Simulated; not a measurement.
Records of electronic-structure calculations.

A hypothetical structure for NaFe6Pd. It takes space group Fm-3m (No. 225, cubic). Conventional cell: a = 7.394 Å, b = 7.394 Å, c = 7.394 Å, α = 90.00°, β = 90.00°, γ = 90.00°. Nearest to Pd lie 12 Fe at 2.61 Å. Nearest to Fe lie 8 Fe at 2.61 Å and 2 Pd at 2.61 Å and 2 Na at 2.61 Å. Na has 12 Fe at 2.61 Å nearest. Farther neighbours are not listed. The calculation used DFT, PBEsol, plane-wave PAW, files of the set soft_1, scalar-relativistic, ferromagnetic start, cell and ions relaxed at zero pressure; PAW set soft_1 (and 1 further level or step), with cutoff 420 eV, 6×6×6 k-mesh, Fermi-Dirac occupations, smearing width 0.05 eV, collinear spin, PAW set soft 1, starting moments 0 3 3 3 3 3 3 0 μB in one of its runs. The space group, relaxed is Fm-3m. The conventional cell is a = 7.394, b = 7.394, c = 7.394 Å; α = 90.0°, β = 90.0°, γ = 90.0°, the volume per atom is 12.63 Å³ (guess 14.98) and the total moment is 15.92 μB in the cell of 8 atoms. It took 2 runs, 52 s in all on 4 threads of AMD EPYC 7B13 (Zen 3), shared host (the runs of this entry). NaFe6Pd relaxes to Fm-3m with a = 7.394, b = 7.394 and c = 7.394 Å. The guessed volume was 19 % too large. The run is spin-polarised, with a total moment of 15.92 μB a cell (absolute 16.61). Bands cross the Fermi level, so it is a metal or semimetal at this level.

```xyz
8
Lattice="0.0000 3.6971 3.6971 3.6971 0.0000 3.6971 3.6971 3.6971 0.0000" Properties=species:S:1:pos:R:3 pbc="T T T"
Pd    3.6971    3.6971    3.6971
Fe    0.0000    1.8485    1.8485
Fe    1.8485    0.0000    1.8485
Fe    1.8485    1.8485    3.6971
Fe    3.6971    1.8485    1.8485
Fe    1.8485    3.6971    1.8485
Fe    1.8485    1.8485    0.0000
Na    0.0000    0.0000    0.0000
```

[Logs are printed without paths, hosts, clocks, repeated set-up lines and the standing remarks that a program may print on its own settings, such as how far it seeks lower states.]

[Hosts, paths, dates, database ids (printed as entryN), source tags and the programs' standing remarks are cut or masked in the printed files.]
